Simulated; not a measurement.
# 3-layer 1T-MnSSe (AA) in a perpendicular field

Wanted: the out-of-plane response of the 3-layer 1T-MnSSe (AA). A positive field points along +c.

Main program and level: unnamed code; plane-wave DFT, PBE+U-D3(BJ), built-in PAW, in the first sound run; inputs show where later runs differ.

Report form: the programs' logs are mostly left out.

### Step 1. Starting point

The cell holds 9 atoms: 3 Se, 3 Mn and 3 S. Its edges and angles: a = 3.408 Å, b = 3.408 Å, c = 59.578 Å, α = 90.0°, β = 90.0°, γ = 120.0°. Regions: layer 1: 1T-MnSSe, 3 atoms (1 Se, 1 Mn and 1 S); layer 2: 1T-MnSSe, 3 atoms (1 Se, 1 Mn and 1 S); layer 3: 1T-MnSSe, 3 atoms (1 Se, 1 Mn and 1 S). Vacuum lies along c.

### Step 2. Relaxing the slab

The starting cell is a guess, so the in-plane lattice and the atoms are relaxed first, with the slab cut off from its images along the normal.

input.yaml reads:

```yaml
crystal:
  lattice:
    - [3.4079265, 0.0, 0.0]
    - [-1.70396325, 2.9513509232, 0.0]
    - [0.0, 0.0, 59.5779306818]
  atoms:
    - { symbol: Se, position: [0.6666666667, 0.3333333333, 0.380174332] }
    - { symbol: Mn, position: [0.0, 0.0, 0.4052646813], spin: 4.0 }
    - { symbol: S, position: [0.3333333333, 0.6666666667, 0.425929142] }
    - { symbol: Se, position: [0.6666666667, 0.3333333333, 0.4771225951] }
    - { symbol: Mn, position: [0.0, 0.0, 0.5022129443], spin: 4.0 }
    - { symbol: S, position: [0.3333333333, 0.6666666667, 0.5228774049] }
    - { symbol: Se, position: [0.6666666667, 0.3333333333, 0.574070858] }
    - { symbol: Mn, position: [0.0, 0.0, 0.5991612073], spin: 4.0 }
    - { symbol: S, position: [0.3333333333, 0.6666666667, 0.619825668] }
  periodic: [true, true, false]
magnetization:
  spin_polarized: true
kpoints:
  mp_grid: { grid: [12, 12, 1] }
hamiltonian:
  xc: pbe
  dispersion: d3bj
  hubbard: { sites: [{ species: Mn, l: d, u_eff: 2.0 }] }
scf:
  occupations: { method: fermi_dirac, width: 0.05 }
  convergence: { dr2_threshold: 1.0e-09 }
relax:
  f_tol: 0.004
  max_steps: 90
  cell: {}
output:
  write_potential: true
  write_density: true
  volumetric_format: npy
```

Command:

```sh
> dft run input.yaml --threads 4 --pin off --max-ram 12288MiB --backend cpu --events-out ev --progress --plain --runs-dir out
```

Elapsed: 19 min, on 4 threads of Arm Neoverse V1, shared host; peak memory 2.3 GiB; 76 min of CPU time.

Step by step:

| step | energy less that of the first step (eV) | largest force component (eV/Å) | volume (Å³) |
| --- | --- | --- | --- |
| 1 | 0.0000 | 0.5378 | 599.23 |
| 2 | -0.0844 | 0.2309 | 607.94 |
| 3 | -0.1169 | 0.0499 | 624.24 |
| 4 | -0.1160 | 0.0596 | 626.56 |
| 5 | -0.1182 | 0.0079 | 626.29 |
| 6 | -0.1184 | 0.0088 | 626.70 |
| 7 | -0.1184 | 0.0008 | 626.83 |
| 8* | -0.1196 | 0.0007 | 626.83 |
| 8* | -0.1196 | 0.0007 | 626.83 |

Relaxation steps marked * repeat the geometry before them on a plane-wave basis chosen anew for their cell, so energy and pressure can jump there. Relaxation step 4 was tried and not accepted.

The run keeps the 6 symmetry operations that it works with, so distortions that break them were not tested.

| cell as run | before | after | change |
| --- | --- | --- | --- |
| a (Å) | 3.408 | 3.486 | +2.3 % |
| b (Å) | 3.408 | 3.486 | +2.3 % |

The atoms that moved most (Å, along periodic axes as changes of fractional coordinates times the final cell, across vacuum about the mean position):

| atom | dx | dy | dz | length |
| --- | --- | --- | --- | --- |
| Mn8 | 0.000 | 0.000 | -0.404 | 0.404 |
| S3 | 0.000 | 0.000 | 0.397 | 0.397 |
| Se1 | 0.000 | 0.000 | 0.390 | 0.390 |
| S9 | 0.000 | 0.000 | -0.382 | 0.382 |
| Mn2 | 0.000 | 0.000 | 0.376 | 0.376 |
| Se7 | 0.000 | 0.000 | -0.374 | 0.374 |
| Mn5 | 0.000 | 0.000 | -0.015 | 0.015 |
| Se4 | 0.000 | 0.000 | 0.010 | 0.010 |

This step gave:

| Property | Result |
| --- | --- |
| energy at zero smearing | -30813.4220 eV |
| total moment | 9.050 μB |

Site moment by atom:

| atom | site moment (μB) |
| --- | --- |
| Se1 | -0.22 |
| Mn2 | 3.29 |
| S3 | -0.16 |
| Se4 | -0.24 |
| Mn5 | 3.29 |
| S6 | -0.16 |
| Se7 | -0.24 |
| Mn8 | 3.26 |
| S9 | -0.15 |

The lattice constant a goes from 3.408 to 3.486 Å.

### Step 3. Atoms held, field 0

A sawtooth potential applies the field, turning back in the middle of the vacuum. With the dipole correction the typed value is the field outside the slab. The induced dipole is small, so the SCF threshold is tight.

The cell differs from the one that the last finished run ended in (c 59.578 → 31.506 Å).

input.yaml reads:

```yaml
crystal:
  lattice:
    - [3.4855086594, 0.0, 0.0]
    - [-1.7427543297, 3.0185390441, 0.0]
    - [0.0, 0.0, 31.5057120292]
  atoms:
    - { symbol: Se, position: [0.6666666667, 0.3333333333, 0.2856624853], spin: -0.22 }
    - { symbol: Mn, position: [0.0, 0.0, 0.3326553151], spin: 3.29 }
    - { symbol: S, position: [0.3333333333, 0.6666666667, 0.3724144153], spin: -0.16 }
    - { symbol: Se, position: [0.6666666667, 0.3333333333, 0.4569325145], spin: -0.24 }
    - { symbol: Mn, position: [0.0, 0.0, 0.5035751359], spin: 3.29 }
    - { symbol: S, position: [0.3333333333, 0.6666666667, 0.5432374387], spin: -0.16 }
    - { symbol: Se, position: [0.6666666667, 0.3333333333, 0.6280890097], spin: -0.24 }
    - { symbol: Mn, position: [0.0, 0.0, 0.6745788911], spin: 3.26 }
    - { symbol: S, position: [0.3333333333, 0.6666666667, 0.7143375147], spin: -0.15 }
magnetization:
  spin_polarized: true
kpoints:
  mp_grid: { grid: [18, 18, 1] }
  band_path:
    path: [[0, 0, 0], [0.5, 0, 0], [0.33333333, 0.33333333, 0], [0, 0, 0]]
    npoints: 16
hamiltonian:
  xc: pbe
  dispersion: d3bj
  hubbard: { sites: [{ species: Mn, l: d, u_eff: 2.0 }] }
scf:
  occupations: { method: fermi_dirac, width: 0.02585 }
  convergence: { dr2_threshold: 1.0e-10 }
efield:
  axis: 3
  dipole_correction: true
  ramp_position: 0.97
  ramp_width: 0.06
  amplitude: 0
output:
  dos: { projected: true, e_range: [-6, 5] }
  bader: true
  write_potential: true
  write_density: true
  volumetric_format: npy
  elf: true
```

Elapsed: 3.7 min, on 4 threads; peak memory 2.4 GiB; 15 min of CPU time.

This step gave:

```yaml
energy_at_zero_smearing: -30813.4208 eV
total_moment: 9.019 μB
work_function_upper_face: 5.825 eV
work_function_lower_face: 5.180 eV
dipole_along_the_normal: -0.03746 e·Å
step_between_the_vacuum_levels: 0.6443 eV
```

Running mean over a fixed 2.8 Å (it still follows the layers) of the planar mean; the ramp of the sawtooth is left out. Electron's electrostatic potential energy less the Fermi level against z:

z (Å), electron's electrostatic potential energy less the Fermi level (eV) and a bar from the least value:
```
        4       5.18 #############################
        5       5.18 ############################
        6       5.13 ############################
        7       4.23 ##########################
        8       1.08 ###################
        9      -3.06 #########
       10      -6.47 #
       11      -6.80 #
       12      -2.99 #########
       13      -0.83 ###############
       14      -1.51 #############
       15      -5.76 ###
       16      -7.07 
       17      -4.74 #####
       18      -1.23 ##############
       19      -0.61 ###############
       20      -4.20 #######
       21      -6.73 #
       22      -6.09 ##
       23      -1.23 ##############
       24       3.36 ########################
       25       5.67 ##############################
       26       5.82 ##############################
       27       5.82 ##############################
       28       5.82 ##############################
```

The density of states has structure finer than the step of the table below, so its rows give means over 0.25 eV, whole bins alone (the curve runs from -6 to 1.99 eV). Peaks (eV: height): total -4.460: 23.4, -4.150: 14.4, -3.880: 15.0, -2.800: 15.4, 1.200: 14.0, 1.360: 14.2, 1.770: 15.6; up -5.090: 9.52, -4.950: 8.80, -4.460: 15.6, -4.320: 10.4, -3.880: 12.2, -3.330: 10.9, -3.190: 9.40; down -4.460: 7.84, -4.150: 6.62, -2.830: 11.4, -2.770: 12.3, -2.690: 11.0, -2.500: 8.18, 1.770: 15.4.

Density of states against energy, zero at the Fermi level; means over each step; values in states/eV a cell:

| energy (eV) | total | up | down |
| --- | --- | --- | --- |
| -5.75 | 3.61 | 3.45 | 0.164 |
| -5.50 | 5.34 | 3.96 | 1.38 |
| -5.25 | 6.33 | 4.10 | 2.23 |
| -5.00 | 9.89 | 6.42 | 3.47 |
| -4.75 | 10.3 | 6.16 | 4.13 |
| -4.50 | 12.9 | 9.31 | 3.60 |
| -4.25 | 10.2 | 7.14 | 3.05 |
| -4.00 | 11.2 | 8.36 | 2.83 |
| -3.75 | 8.18 | 6.10 | 2.08 |
| -3.50 | 6.33 | 3.12 | 3.21 |
| -3.25 | 10.5 | 7.37 | 3.15 |
| -3.00 | 10.8 | 5.44 | 5.38 |
| -2.75 | 11.6 | 3.11 | 8.52 |
| -2.50 | 8.40 | 3.64 | 4.75 |
| -2.25 | 7.38 | 3.42 | 3.97 |
| -2.00 | 7.69 | 3.10 | 4.59 |
| -1.75 | 8.13 | 3.95 | 4.18 |
| -1.50 | 7.30 | 3.99 | 3.32 |
| -1.25 | 5.89 | 3.02 | 2.87 |
| -1.00 | 4.32 | 2.43 | 1.89 |
| -0.75 | 3.58 | 2.01 | 1.57 |
| -0.50 | 2.52 | 1.60 | 0.915 |
| -0.25 | 2.44 | 1.74 | 0.705 |
| 0.00 | 2.65 | 2.35 | 0.301 |
| 0.25 | 2.33 | 2.33 | 0 |
| 0.50 | 3.45 | 3.45 | 0 |
| 0.75 | 3.54 | 3.44 | 0.103 |
| 1.00 | 7.09 | 3.99 | 3.10 |
| 1.25 | 12.2 | 6.37 | 5.82 |
| 1.50 | 7.11 | 2.63 | 4.48 |
| 1.75 | 10.6 | 0.386 | 10.2 |

Projected DOS per atom over height of the atomic layer and energy from the Fermi level. Layers: Se Mn S Se Mn S Se Mn S from below.

Ten even steps from '_' (0.08 states/eV) to '@' (3.75 states/eV), each cell a mean:
```
__@@____%%____##__
..==__..==....==..
..==....==....--..
......______..__..
__________________
__________________
__________________
..__________..__..
..__....__....__..
::__::::__::::__::
--..::::..::::..::
--....::....::....
::....::..::::::--
::--==::----::----
..==::::==::..--..
..::....--....==..
..**....++....**::
::++::..++....++::
::==::::==::::--..
..--::::::::::--..
__..............__
__..____..________
```
Columns: height of the atomic layer (Å) from 9 to 22.5 (not evenly spaced); rows upwards: energy from the Fermi level (eV) from -5.96 to 1.96.

Projected DOS per atom, spin up over height of the atomic layer and energy from the Fermi level. Layers: Se Mn S Se Mn S Se Mn S from below.

Ten even steps from '_' (0.01 states/eV) to '@' (2.17 states/eV), each cell a mean:
```
__________________
..__..::..::--..::
::..::--..::--..::
::..::..__..::..::
........__..____..
..__....__..____..
____..____..____..
..__..____....__..
..__....__....__::
::__::::__::::__::
::__::....::::..::
::................
..................
..--....--..::==..
..**....**....++..
__==____++____**__
..@@....@@....@@..
..%%::..@@::..@@::
::##....**....++..
..++::..==::..==::
__::....::....::..
__::....::......__
```
Columns: height of the atomic layer (Å) from 9 to 22.5 (not evenly spaced); rows upwards: energy from the Fermi level (eV) from -5.96 to 1.96.

Projected DOS per atom, spin down over height of the atomic layer and energy from the Fermi level. Layers: Se Mn S Se Mn S Se Mn S from below.

Ten even steps from '0' (0.00 states/eV) to '9' (3.74 states/eV), each cell a mean:
```
090080070
030030040
030030030
000000000
000000000
000000000
000000000
000000000
000000100
101101101
201101101
101100101
101101112
113112112
001101001
000001001
100101101
101000101
101101101
001101100
000000000
000000000
```
Columns: height of the atomic layer (Å) from 9 to 22.5 (not evenly spaced); rows upwards: energy from the Fermi level (eV) from -5.96 to 1.96.

Deep bands are left out, so band numbers here count from the lowest band kept and differ from the log's. The electronic bands at the labelled points (eV, zero at the Fermi level; # counts the bands kept):

| point | up #24 | up #25 | up #26 | up #27 | down #14 | down #16 | down #17 | down #18 |
| --- | --- | --- | --- | --- | --- | --- | --- | --- |
| Γ | 0.03 | 0.16 | 0.16 | 0.39 | -0.08 | -0.07 | 0.01 | 0.01 |
| halfway | -0.95 | -0.76 | -0.60 | -0.45 | -1.39 | -1.10 | -1.01 | -0.60 |
| M | -1.85 | -1.83 | -1.67 | -1.31 | -1.98 | -1.81 | -1.71 | -1.48 |
| halfway | -2.23 | -1.83 | -1.64 | -1.57 | -2.40 | -2.17 | -1.99 | -1.73 |
| K | -2.38 | -2.22 | -2.10 | -1.89 | -2.62 | -2.23 | -2.11 | -1.93 |
| halfway | -1.50 | -1.09 | -0.74 | -0.32 | -1.85 | -1.30 | -1.08 | -0.90 |
| Γ | 0.03 | 0.16 | 0.16 | 0.39 | -0.08 | -0.07 | 0.01 | 0.01 |

Spin density in the ca plane at fractional y = 0.000, with atoms of Mn within 0.2 Å of it.

Ten even steps from '0' (0.0 e/Å³) to '9' (5.9 e/Å³), each cell a mean:
```
00000000000000000000000264100000000000264100
00000000000000000000000010000000000000010000
00000000000000000000000000000000000000000000
00000000000000000000000000000000000000000000
00000000000000000000000000000000000000000000
00000000000000000000000000000000000000000000
00000000000000000000000000000000000000000000
00000000000000000000000132000000000000131000
00000000000000000000000397100000000000496100
```
Columns run along c (16.0 Å, from fractional 0.06 to 0.56 of the cell), rows up along a (3.5 Å). Atoms in or near the plane, at fractional coordinates: Mn at (0.33, 0.00), Mn at (0.50, 0.00).

Electrostatic potential energy in the ca plane at fractional y = 0.000, with atoms of Mn within 0.2 Å of it. With pseudopotentials it is smooth inside the atoms' cores, unlike the true potential.

Ten even steps from '0' (-46 eV) to '9' (8 eV), each cell a mean:
```
99999999999999999861002799999999851002799999
99999999999999999985336899999999975236899999
99999999999999998888888899999998888888899999
99999999999999987889999888999987889998888999
99999999999999987789999888999987789998888999
99999999999999988888888889999988888888889999
99999999999999999987667899999999887667899999
99999999999999999973004799999999862014899999
99999999999999999860001689999999850001799999
```
Columns run along c (16.0 Å, from fractional 0.10 to 0.61 of the cell; values clipped at the 3rd and 97th percentile), rows up along a (3.5 Å). Atoms in or near the plane, at fractional coordinates: Mn at (0.33, 0.00), Mn at (0.50, 0.00).

ELF in the ca plane at fractional y = 0.000, with atoms of Mn within 0.2 Å of it. It is the smooth field of the valence electrons, not physical close to the nuclei.

Values, 5 rows by 16 columns, each cell a mean:
```
0.00 0.00 0.00 0.00 0.00 0.01 0.08 0.22 0.41 0.42 0.17 0.03 0.16 0.26 0.57 0.20
0.00 0.00 0.00 0.00 0.00 0.08 0.44 0.63 0.32 0.34 0.60 0.15 0.55 0.50 0.21 0.59
0.00 0.00 0.00 0.00 0.01 0.15 0.62 0.71 0.40 0.48 0.73 0.22 0.66 0.59 0.30 0.73
0.00 0.00 0.00 0.00 0.00 0.05 0.32 0.54 0.28 0.29 0.48 0.11 0.44 0.41 0.23 0.47
0.00 0.00 0.00 0.00 0.00 0.01 0.04 0.15 0.50 0.51 0.11 0.02 0.11 0.26 0.71 0.18
```
Columns run along c (16.0 Å, from fractional 0.06 to 0.56 of the cell), rows up along a (3.5 Å). Atoms in or near the plane, at fractional coordinates: Mn at (0.33, 0.00), Mn at (0.50, 0.00).

The work function of the upper face is 5.82 eV.

### Step 4. Atoms held, field 0.03 V/Å

Edit input.yaml of step 3 so:

```diff
@@ -34,6 +34,4 @@
   ramp_width: 0.06
-  amplitude: 0
+  amplitude: 0.03
 output:
-  dos: { projected: true, e_range: [-6, 5] }
-  bader: true
   write_potential: true
@@ -41,2 +39 @@
   volumetric_format: npy
-  elf: true
```

It took 3 min on 4 threads; peak memory 2.4 GiB; 12 min of CPU time.

The dipole is -0.0102 e·Å, 0.0272 e·Å from its value without field.

### Step 5. Single point, field -0.03 V/Å

Edit input.yaml of step 4 so:

```diff
@@ -34,3 +34,3 @@
   ramp_width: 0.06
-  amplitude: 0.03
+  amplitude: -0.03
 output:
```

It took 3 min on 4 threads; peak memory 2.4 GiB; 12 min of CPU time.

The dipole is -0.0647 e·Å, -0.0272 e·Å from its value without field.

### Step 6. Single point, field 0.15 V/Å

Edit input.yaml of step 5 so:

```diff
@@ -32,5 +32,5 @@
   dipole_correction: true
-  ramp_position: 0.97
-  ramp_width: 0.06
-  amplitude: -0.03
+  ramp_position: 0.9603
+  ramp_width: 0.0746
+  amplitude: 0.15
 output:
```

It took 3.3 min on 4 threads; peak memory 2.4 GiB; 13 min of CPU time.

The dipole is 0.0988 e·Å, 0.136 e·Å from its value without field.

### Step 7. Single point, field 0.25 V/Å

Edit input.yaml of step 6 so:

```diff
@@ -34,3 +34,3 @@
   ramp_width: 0.0746
-  amplitude: 0.15
+  amplitude: 0.25
 output:
```

The job ended after 3.3 min (4 threads; peak memory 2.4 GiB).

The dipole is 0.190 e·Å, 0.227 e·Å from its value without field.

### Step 8. Atoms held, field -0.25 V/Å

Edit input.yaml of step 7 so:

```diff
@@ -34,4 +34,6 @@
   ramp_width: 0.0746
-  amplitude: 0.25
+  amplitude: -0.25
 output:
+  dos: { projected: true, e_range: [-6, 5] }
+  bader: true
   write_potential: true
@@ -39 +41,2 @@
   volumetric_format: npy
+  elf: true
```

The job ended after 3.5 min (4 threads; peak memory 2.4 GiB; 14 min of CPU time).

The dipole is -0.264 e·Å, -0.227 e·Å from its value without field.

### Step 9. Response, atoms held

This step: plane-wave DFT, PBE+U-D3(BJ), built-in PAW; response to a field along the normal, atoms held.

The dipoles give the slope, and the difference of two potentials shows where the field is screened.

Numbers from this step:

```yaml
equivalent_conductor_thickness_p_eps_0ae: 15.62 Å
distance_between_the_outer_atoms: 13.51 Å
```

Table of dipole of the cell by applied field:

| applied field (V/Å) | dipole of the cell (e·Å) |
| --- | --- |
| -0.250 | -0.264 |
| -0.030 | -0.0647 |
| 0.000 | -0.0375 |
| 0.030 | -0.0102 |
| 0.150 | 0.0988 |
| 0.250 | 0.190 |

The total moment stays at 9.02 μB for applied field from -0.25 to 0.25 V/Å.

Local field over the applied field, running mean. From the potentials at -0.03 and 0.03 V/Å; running mean over 2.5 Å. Table of local field over applied field by z:

| z (Å) | local field over applied field |
| --- | --- |
| 5 | 0.995 |
| 6 | 0.961 |
| 7 | 0.790 |
| 8 | 0.448 |
| 9 | 0.125 |
| 10 | 0.00960 |
| 11 | 0.00604 |
| 12 | 0.0135 |
| 13 | 0.0109 |
| 14 | 0.00642 |
| 15 | 0.00243 |
| 16 | 0.00316 |
| 17 | 0.00481 |
| 18 | 0.00904 |
| 19 | 0.00962 |
| 20 | 0.0104 |
| 21 | 0.00344 |
| 22 | 0.0618 |
| 23 | 0.316 |
| 24 | 0.678 |
| 25 | 0.927 |
| 26 | 0.991 |
| 27 | 0.999 |

Electrons, planar mean, per unit field. Table of induced electron density by z:

| z (Å) | induced electron density (e/Å³ per V/Å) |
| --- | --- |
| 4.5 | 7.3e-6 |
| 5.0 | 2.2e-5 |
| 5.5 | 6.6e-5 |
| 6.0 | 1.9e-4 |
| 6.5 | 5.0e-4 |
| 7.0 | 0.00121 |
| 7.5 | 0.00257 |
| 8.0 | 0.00352 |
| 8.5 | 0.00190 |
| 9.0 | 9.4e-4 |
| 9.5 | 5.8e-4 |
| 10.0 | -4.9e-4 |
| 10.5 | -2.7e-4 |
| 11.0 | 2.2e-4 |
| 11.5 | -1.6e-5 |
| 12.0 | -1.1e-4 |
| 12.5 | -9.4e-6 |
| 13.0 | 6.4e-5 |
| 13.5 | 1.2e-4 |
| 14.0 | 7.5e-6 |
| 14.5 | -6.0e-5 |
| 15.0 | 4.3e-5 |
| 15.5 | 1.3e-5 |
| 16.0 | 5.1e-6 |
| 16.5 | -6.2e-5 |
| 17.0 | 2.8e-5 |
| 17.5 | -3.1e-5 |
| 18.0 | -9.4e-5 |
| 18.5 | 1.4e-5 |
| 19.0 | 5.8e-5 |
| 19.5 | 3.2e-5 |
| 20.0 | -2.1e-5 |
| 20.5 | -1.6e-4 |
| 21.0 | 1.9e-4 |
| 21.5 | 3.4e-4 |
| 22.0 | -5.7e-4 |
| 22.5 | -0.00119 |
| 23.0 | -0.00238 |
| 23.5 | -0.00356 |
| 24.0 | -0.00221 |
| 24.5 | -9.4e-4 |
| 25.0 | -3.5e-4 |
| 25.5 | -1.2e-4 |
| 26.0 | -4.0e-5 |
| 26.5 | -1.3e-5 |
| 27.0 | -3.9e-6 |

By hand: between -0.03 and 0.03 V/Å the dipole changes by 0.05449 e·Å, a slope of 0.9082 e·Å²/V. A perfect conductor of thickness t has p = ε₀AEt, so t = 180.95 × 0.9082 / 10.521 = 15.62 Å (e/ε₀ = 180.95 V·Å, A in Å²).

The induced dipole is that of a conductor 15.62 Å thick.

(Continued in part 2 of 2.)

[Logs are printed without paths, hosts, clocks, repeated set-up lines and the standing remarks that a program may print on its own settings, such as how far it seeks lower states.]

[Hosts, paths, dates, database ids (printed as entryN), source tags and the programs' standing remarks are cut or masked in the printed files.]

[Maps of the electrostatic potential energy from the program leave out the sawtooth potential of an applied field or a dipole correction, so their vacuum need not be flat; planar profiles and work functions include it.]
